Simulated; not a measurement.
```xyz
9
Lattice="7.000 0.000 0.000 0.000 3.500 0.000 0.000 0.000 25.677" Properties=species:S:1:pos:R:3 subject="Simulated STM of Pb(100)-(2x1)-Co, hollow site" method="plane-wave DFT, PBE-D3(BJ), built-in PAW; Tersoff-Hamann images (and 3 further levels or steps)" program="unnamed code" settings_of_one_run="cutoff 420 eV, 10×18×1 k-mesh, Fermi-Dirac occupations, smearing width 0.05 eV, collinear spin, surface Pb(100)-(2x1)-Co, hollow site, biases (-0.3, -1, -2, 0.3, 1, 2) V, heights (2.5, 4) Å, PAW set soft 2, starting moments 0 0 0 0 0 0 0 0 2 μB" cost="6 runs, 1.8 h in all on 4 threads of Arm Neoverse N1, shared host (the runs of this entry)" notes="The run is spin-polarised, with a total moment of 0.57 μB a cell (absolute 0.81). The program’s warnings: xc potential rough in thin density. The in-plane cell was held at the value typed in, not relaxed. Spin-orbit coupling is left out, which matters for the bands of elements this heavy." work_function="3.88 eV" filled_states_sample_bias_minus_0p3_v_setpoint_the_mean_density_at_2p5_a="corrugation 0.53 Å, highest over Pb" filled_states_sample_bias_minus_0p3_v_setpoint_the_mean_density_at_4_a="corrugation 0.14 Å, highest over Pb" filled_states_sample_bias_minus_1_v_setpoint_the_mean_density_at_2p5_a="corrugation 0.50 Å, highest over Pb" filled_states_sample_bias_minus_1_v_setpoint_the_mean_density_at_4_a="corrugation 0.14 Å, highest over Pb" filled_states_sample_bias_minus_2_v_setpoint_the_mean_density_at_2p5_a="corrugation 0.58 Å, highest over Pb" filled_states_sample_bias_minus_2_v_setpoint_the_mean_density_at_4_a="corrugation 0.19 Å, highest over Pb" empty_states_sample_bias_plus_0p3_v_setpoint_the_mean_density_at_2p5_a="corrugation 0.47 Å, highest over Co" empty_states_sample_bias_plus_0p3_v_setpoint_the_mean_density_at_4_a="corrugation 0.24 Å, highest over Co" empty_states_sample_bias_plus_1_v_setpoint_the_mean_density_at_2p5_a="corrugation 0.39 Å, highest over Co" empty_states_sample_bias_plus_1_v_setpoint_the_mean_density_at_4_a="corrugation 0.14 Å, highest over Co" empty_states_sample_bias_plus_2_v_setpoint_the_mean_density_at_2p5_a="corrugation 0.52 Å, highest over Pb" empty_states_sample_bias_plus_2_v_setpoint_the_mean_density_at_4_a="corrugation 0.28 Å, highest over Pb"
Pb    1.750    1.750    8.500
Pb    5.250    1.750    8.500
Pb    0.000    0.000   10.975
Pb    3.500    0.000   10.975
Pb    1.750    1.750   13.482
Pb    5.250    1.750   13.610
Pb   -0.178    0.000   16.314
Pb    3.679    0.000   16.314
Co    1.750    1.750   16.046
```

[Logs are printed without paths, hosts, clocks, repeated set-up lines and the standing remarks that a program may print on its own settings, such as how far it seeks lower states.]

[Hosts, paths, dates, database ids (printed as entryN), source tags and the programs' standing remarks are cut or masked in the printed files.]
